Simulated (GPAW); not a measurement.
```
! title: Settings that the conductance of a Pd chain with one S atom in line needs
! method: GPAW LCAO, PAW setups; Landauer transmission from Green's functions with principal layers (ASE), zero bias (and 1 further level or step)
! program: GPAW 26.7.0
! settings of one run: szp(dzp) basis, PBE, grid spacing 0.2 Å, smearing width 0.1 eV, energies (-3, 3, 0.075) eV, broadening 0.0001 eV, 1×1×2 SCF mesh, 9 k-points along the leads, period 12.5 Å, temperature 200 K, bias (0.1, 0.2, 0.5, 1, 1.5, 2) V
! cost: 16 runs, 1.7 h in all on 2 threads of Intel Xeon Platinum 8259CL at 2.50GHz (Skylake/Cascade Lake), shared host (the runs of this entry)
! notes: The geometry was built from estimated bond lengths and not relaxed, so the numbers describe this model structure. The run had no spin polarisation, so a magnetic state, which chains and small molecules with open shells often have, wasn’t tested. The currents use the zero-bias T(E) throughout, which holds only while the bias is small against the distance to the nearest feature. Within about eight thermal energies of the Fermi level ln T(E) bends sharply from one computed energy to the next, or the lead’s channel count changes, so the thermal averages, above all the thermopower, rest on an interpolation that may be rough.
! conductance at the base settings: 1.32 G₀
! range over the lead periods between scatterer and principal layer (0 to 6): 1.31 to 1.32 G₀
! range over the k-points along the junction cell (1 to 6): 1.29 to 1.32 G₀
! range over the smearing (0.01 to 0.4 eV): 0.315 to 1.78 G₀
! range over the width of the vacuum box (5 to 13 Å): 1.32 to 1.57 G₀
CELL_PARAMETERS angstrom
9.00000 0.00000 0.00000
0.00000 9.00000 0.00000
0.00000 0.00000 36.93160
ATOMIC_POSITIONS crystal
Pd 0.50000 0.50000 0.03385
Pd 0.50000 0.50000 0.10154
Pd 0.50000 0.50000 0.16923
Pd 0.50000 0.50000 0.23692
Pd 0.50000 0.50000 0.30462
Pd 0.50000 0.50000 0.37231
Pd 0.50000 0.50000 0.44000
S 0.50000 0.50000 0.50000
Pd 0.50000 0.50000 0.56000
Pd 0.50000 0.50000 0.62769
Pd 0.50000 0.50000 0.69538
Pd 0.50000 0.50000 0.76308
Pd 0.50000 0.50000 0.83077
Pd 0.50000 0.50000 0.89846
Pd 0.50000 0.50000 0.96615
```

[Logs are printed without paths, hosts, clocks, repeated set-up lines and the standing remarks that a program may print on its own settings, such as how far it seeks lower states.]

[Hosts, paths, dates, database ids (printed as entryN), source tags and the programs' standing remarks are cut or masked in the printed files.]
